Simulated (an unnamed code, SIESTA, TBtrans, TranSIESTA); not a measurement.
# Green-function transport: 2 layers of MgO(001) between Pt(100) leads (relaxed at zero bias, lead layers held)

Which level of theory is enough for the transmission of 2 layers of MgO(001) between Pt(100) leads (relaxed at zero bias, lead layers held)? The current runs along the third cell vector; the first and last atoms are layers of the leads.

Program: SIESTA 5.4.2, the unnamed code, TranSIESTA 5.4.2 and TBtrans 5.4.2. Level of theory: PBE, numerical atomic orbitals (DZP), PseudoDojo norm-conserving files converted to PSML; other levels are named step by step, in the first sound run; inputs show where later runs differ. Results are calculated unless marked as measured.

**1. The structure**

The cell holds 16 atoms: 12 Pt, 2 O and 2 Mg. Cell: a = 2.807 Å, b = 2.807 Å, c = 28.115 Å, α = 90.0°, β = 90.0°, γ = 90.0°. Regions: left electrode layer, 4 atoms (4 Pt); scattering region, 8 atoms (4 Pt, 2 O and 2 Mg); right electrode layer, 4 atoms (4 Pt). The structure's axis is c.

**2. Relaxation with the leads held**

The cell was put together by a script, and a conductance hangs on how the channel binds, so the channel relaxes first, in a cell of fixed length. The input lists the atoms that are held; the electrode layers are among them, since they must match the electrode run.

File RELAX.fdf:

```
SystemLabel RELAX
NumberOfAtoms 16
NumberOfSpecies 3
%block ChemicalSpeciesLabel
  1 78 Pt
  2 8 O
  3 12 Mg
%endblock ChemicalSpeciesLabel
LatticeConstant 1.0 Ang
%block LatticeVectors
  2.807214 0.000000 0.000000
  0.000000 2.807214 0.000000
  0.000000 0.000000 28.115000
%endblock LatticeVectors
AtomicCoordinatesFormat Ang
%block AtomicCoordinatesAndAtomicSpecies
  0.000000 0.000000 0.992500 1
  1.403607 1.403607 2.977500 1
  0.000000 0.000000 4.962500 1
  1.403607 1.403607 6.947500 1
  0.000000 0.000000 8.932500 1
  1.403607 1.403607 10.917500 1
  1.403607 1.403607 12.967500 2
  0.000000 0.000000 12.967500 3
  0.000000 0.000000 15.147500 2
  1.403607 1.403607 15.147500 3
  0.000000 0.000000 17.197500 1
  1.403607 1.403607 19.182500 1
  0.000000 0.000000 21.167500 1
  1.403607 1.403607 23.152500 1
  0.000000 0.000000 25.137500 1
  1.403607 1.403607 27.122500 1
%endblock AtomicCoordinatesAndAtomicSpecies
XC.Functional GGA
XC.Authors PBE
PAO.BasisSize DZP
PAO.EnergyShift 0.01 Ry
PAO.SplitNorm 0.15
Mesh.Cutoff 300 Ry
ElectronicTemperature 800 K
Spin non-polarized
MaxSCFIterations 100
SCF.MustConverge false
SCF.DM.Tolerance 0.0002
SCF.H.Tolerance 0.002 eV
SCF.Mixer.Method Pulay
SCF.Mixer.Weight 0.05
SCF.Mixer.History 10
WriteMullikenPop 1
%block kgrid.MonkhorstPack
  10 0 0 0.0
  0 10 0 0.0
  0 0 2 0.0
%endblock kgrid.MonkhorstPack
Diag.ParallelOverK true
MD.TypeOfRun Broyden
MD.Steps 40
MD.MaxForceTol 0.05 eV/Ang
MD.MaxDispl 0.15 Ang
Geometry.Must.Converge false
WriteForces true
WriteMDXmol true
%block Geometry.Constraints
  atom [1 -- 4]
  atom [13 -- 16]
%endblock Geometry.Constraints
```

Launch:

```bash
OMP_NUM_THREADS=1 mpirun -n 4 siesta RELAX.fdf > relax.out
```

The log of the run:

```text
[set-up: chosen lines alone; mixer, timer, moment and ruler lines and repeats of a warning are left out throughout]
                           *  WELCOME TO SIESTA  *
reinit: Reading from file RELAX.fdf
reinit: System Label: RELAX
Semicore shell(s) with  8 electrons included in the valence for Pt
Semicore shell(s) with  8 electrons included in the valence for Mg
%block PAO.Basis                 # Define Basis set
# WARNING: This information might be incomplete!
Pt                    5                    # Species label, number of l-shells
 n=5   0   1                         # n, l, Nzeta
   2.496
   1.000
 n=6   0   2                         # n, l, Nzeta
   6.393      4.658
   1.000      1.000
 n=5   1   1                         # n, l, Nzeta
   2.949
   1.000
 n=6   1   1                         # n, l, Nzeta
   6.393
   1.000
 n=5   2   2                         # n, l, Nzeta
   4.859      3.270
   1.000      1.000
O                     2                    # Species label, number of l-shells
 n=2   0   2                         # n, l, Nzeta
   3.532      2.299
   1.000      1.000
 n=2   1   2 P   1                   # n, l, Nzeta, Polarization, NzetaPol
   4.300      2.782
   1.000      1.000
Mg                    4                    # Species label, number of l-shells
 n=2   0   1                         # n, l, Nzeta
   2.332
   1.000
 n=3   0   2                         # n, l, Nzeta
   7.124      5.248
   1.000      1.000
 n=2   1   1                         # n, l, Nzeta
   2.593
   1.000
 n=3   1   1                         # n, l, Nzeta
   7.124
   1.000
%endblock PAO.Basis
siesta: System type = bulk
initatomlists: Number of atoms, orbitals, and projectors:     16   272   426
redata: Spin configuration                          = none
redata: Mesh Cutoff                                 =   300.0000 Ry
redata: Max. number of SCF Iter                     =      100
Total number of electrons:   248.000000
siesta: k-grid: Number of k-points = 116
  [ 1 -- 4 ]
  [ 13 -- 16 ]
                        Begin Broyden opt. move =      0
Attempting to read DM from file... Failed...
InitMesh: MESH = 30 x 30 x 300 = 270000
InitMesh: Mesh cutoff (required, used) =   300.000   314.679 Ry
[...]
iscf     Eharris(eV)        E_KS(eV)     FreeEng(eV)     dDmax    Ef(eV) dHmax(eV)
   scf:    1   -46352.315788   -46631.439355   -46631.776610  1.298749  0.354435 93.502649
   scf:    2   -37664.057898   -44005.775829   -44005.899851  1.380131  0.220047396.774210
   scf:    3   -45899.463438   -46679.107365   -46679.416729  1.224762 -0.158427 76.912073
   scf:    4   -46620.999319   -46718.301934   -46718.615915  0.300415 -0.308289 31.861686
   scf:    5   -46714.613023   -46742.112163   -46742.440455  0.261589 -0.814502 29.991075
   scf:    6   -45889.087902   -46499.560186   -46499.818816  0.521622 -2.187698132.774022
   scf:    7   -46620.674649   -46562.266709   -46562.548636  0.047052 -2.160300116.044963
   scf:    8   -46820.914434   -46726.901984   -46727.245551  0.163327 -2.345543 44.938425
   scf:    9   -46770.851864   -46756.493857   -46756.842536  0.062236 -2.310454 18.931000
   scf:   10   -46743.855328   -46757.043130   -46757.390657  0.057970 -2.269333 18.732204
   scf:   11   -46758.792960   -46758.418155   -46758.764227  0.061936 -2.214854 16.393877
   scf:   12   -46759.058734   -46758.746126   -46759.091684  0.006671 -2.219086 15.825307
[... 204 or more further cycles, with the geometry moves between them ...]
   scf:    4   -46769.495122   -46759.698374   -46760.051471  0.037758 -2.433164 16.412189
   scf:    5   -46761.256719   -46760.627644   -46760.980923  0.007951 -2.433346 14.453263
   scf:    6   -46764.317228   -46762.953855   -46763.307559  0.015246 -2.433631  6.274276
   scf:    7   -46763.455994   -46763.228662   -46763.582474  0.002652 -2.434412  4.437288
   scf:    8   -46763.362568   -46763.298225   -46763.652065  0.001026 -2.434775  3.807106
   scf:    9   -46763.437597   -46763.372018   -46763.725872  0.001212 -2.435569  3.048136
   scf:   10   -46763.506426   -46763.447186   -46763.801118  0.001536 -2.436542  1.964430
   scf:   11   -46763.520570   -46763.496032   -46763.850014  0.001857 -2.437949  0.644835
   scf:   12   -46763.491943   -46763.494111   -46763.848012  0.000442 -2.438163  0.783481
   scf:   13   -46763.504121   -46763.502022   -46763.855902  0.001084 -2.438964  0.153195
   scf:   14   -46763.502165   -46763.502237   -46763.856183  0.000400 -2.438875  0.004007
   scf:   15   -46763.502246   -46763.502242   -46763.856183  0.000073 -2.438891  0.001646
SCF Convergence by DM+H criterion
max |DM_out - DM_in|         :     0.0000732438
max |H_out - H_in|      (eV) :     0.0016455493
SCF cycle converged after 15 iterations
[...]
siesta: E_KS(eV) =           -46763.5022
[...]
Max    0.033230    constrained
[...]
outcoor: Relaxed atomic coordinates (Ang):
[...]
siesta: Final energy (eV):
siesta:  Band Struct. =   -8116.324176
siesta:       Kinetic =   14632.475143
siesta:       Hartree =    9073.369592
siesta:         Edftu =       0.000000
siesta:       Eso     =       0.000000
siesta:    Ext. field =       0.000000
siesta:         Exch. =   -7915.514156
siesta:         Corr. =    -509.711893
siesta:     Bulk bias =       0.000000
siesta:   Exch.-corr. =   -8425.226049
siesta:  Ion-electron =  -34507.005233
siesta:       Ion-ion =  -27537.115694
siesta:       Ekinion =       0.000000
siesta: D3 dispersion =       0.000000
siesta:         Total =  -46763.502242
siesta:         Fermi =      -2.438891
siesta: Atomic forces (eV/Ang):
siesta:      1   -0.000000   -0.000000    0.011498
siesta:      2    0.000000    0.000000    0.009033
siesta:      3    0.000000    0.000000    0.072343
siesta:      4    0.000000   -0.000000   -0.892762
siesta:      5    0.000000    0.000000   -0.001048
siesta:      6    0.000000    0.000000    0.033230
siesta:      7   -0.000000    0.000000   -0.027120
siesta:      8    0.000000    0.000000   -0.002511
siesta:      9    0.000000   -0.000000    0.027027
siesta:     10    0.000000    0.000000    0.002726
siesta:     11   -0.000000    0.000000   -0.033170
siesta:     12    0.000000    0.000000    0.001009
siesta:     13   -0.000000   -0.000000    0.892740
siesta:     14    0.000000    0.000000   -0.072343
siesta:     15    0.000000    0.000000   -0.009046
siesta:     16   -0.000000   -0.000000   -0.011522
siesta: ----------------------------------------
siesta:    Tot    0.000000    0.000001    0.000084
[...]
WARNING: BASIS_ENTHALPY and BASIS_HARRIS_ENTHALPY files are deprecated. They will be removed in future releases.
[...]
Mulliken Atomic Populations:
Atom #   charge [q] valence [e]  Species
     1    -0.000015   18.000015  Pt
     2     0.000630   17.999370  Pt
     3     0.005984   17.994016  Pt
     4    -0.001715   18.001715  Pt
     5    -0.018027   18.018027  Pt
     6     0.024633   17.975367  Pt
     7    -0.932308    6.932308  O
     8     0.920815    9.079185  Mg
     9    -0.932306    6.932306  O
    10     0.920823    9.079177  Mg
    11     0.024633   17.975367  Pt
    12    -0.018028   18.018028  Pt
    13    -0.001713   18.001713  Pt
    14     0.005983   17.994017  Pt
    15     0.000627   17.999373  Pt
    16    -0.000017   18.000017  Pt
--------------------
 Total    -0.000000
[...]
Job completed
Job completed
```

Elapsed: 12 min, on 4 MPI ranks of Arm Neoverse V1, shared host; peak memory 0.93 GiB.

The steps of the relaxation:

| step | energy less that of the first step (eV) |
| --- | --- |
| 1 | 0.0000 |
| 2 | -0.6235 |
| 3 | -0.7370 |
| 4 | -0.7744 |
| 5 | -0.8046 |
| 6 | -0.8058 |
| 7 | -0.8129 |

The atoms that moved most (Å):

| atom | dx | dy | dz | length |
| --- | --- | --- | --- | --- |
| Pt6 | 0.000 | 0.000 | -0.170 | 0.170 |
| Pt11 | 0.000 | 0.000 | 0.170 | 0.170 |
| Pt5 | 0.000 | 0.000 | -0.107 | 0.107 |
| Pt12 | 0.000 | 0.000 | 0.107 | 0.107 |
| O7 | 0.000 | 0.000 | 0.098 | 0.098 |
| O9 | 0.000 | 0.000 | -0.098 | 0.098 |
| Mg8 | 0.000 | 0.000 | -0.043 | 0.043 |
| Mg10 | 0.000 | 0.000 | 0.043 | 0.043 |

This step gave:

```yaml
free_energy: -46763.8562 eV
fermi_energy: -2.439 eV
orbitals: 272
largest_force_component_on_a_free_atom: 0.03323 eV/Å
geometry_steps: 8
```

The path lists 7 of the run's 8 geometries; the energy of the last one is missing from the table. From the first geometry to the last the energy changes by -0.813 eV.

[end of part 1 of 6]

[Logs are printed without paths, hosts, clocks, repeated set-up lines and the standing remarks that a program may print on its own settings, such as how far it seeks lower states.]

[Hosts, paths, dates, database ids (printed as entryN), source tags and the programs' standing remarks are cut or masked in the printed files.]

[The hand estimate by Mott's formula is printed only where it lies within 25 % of the full integral.]
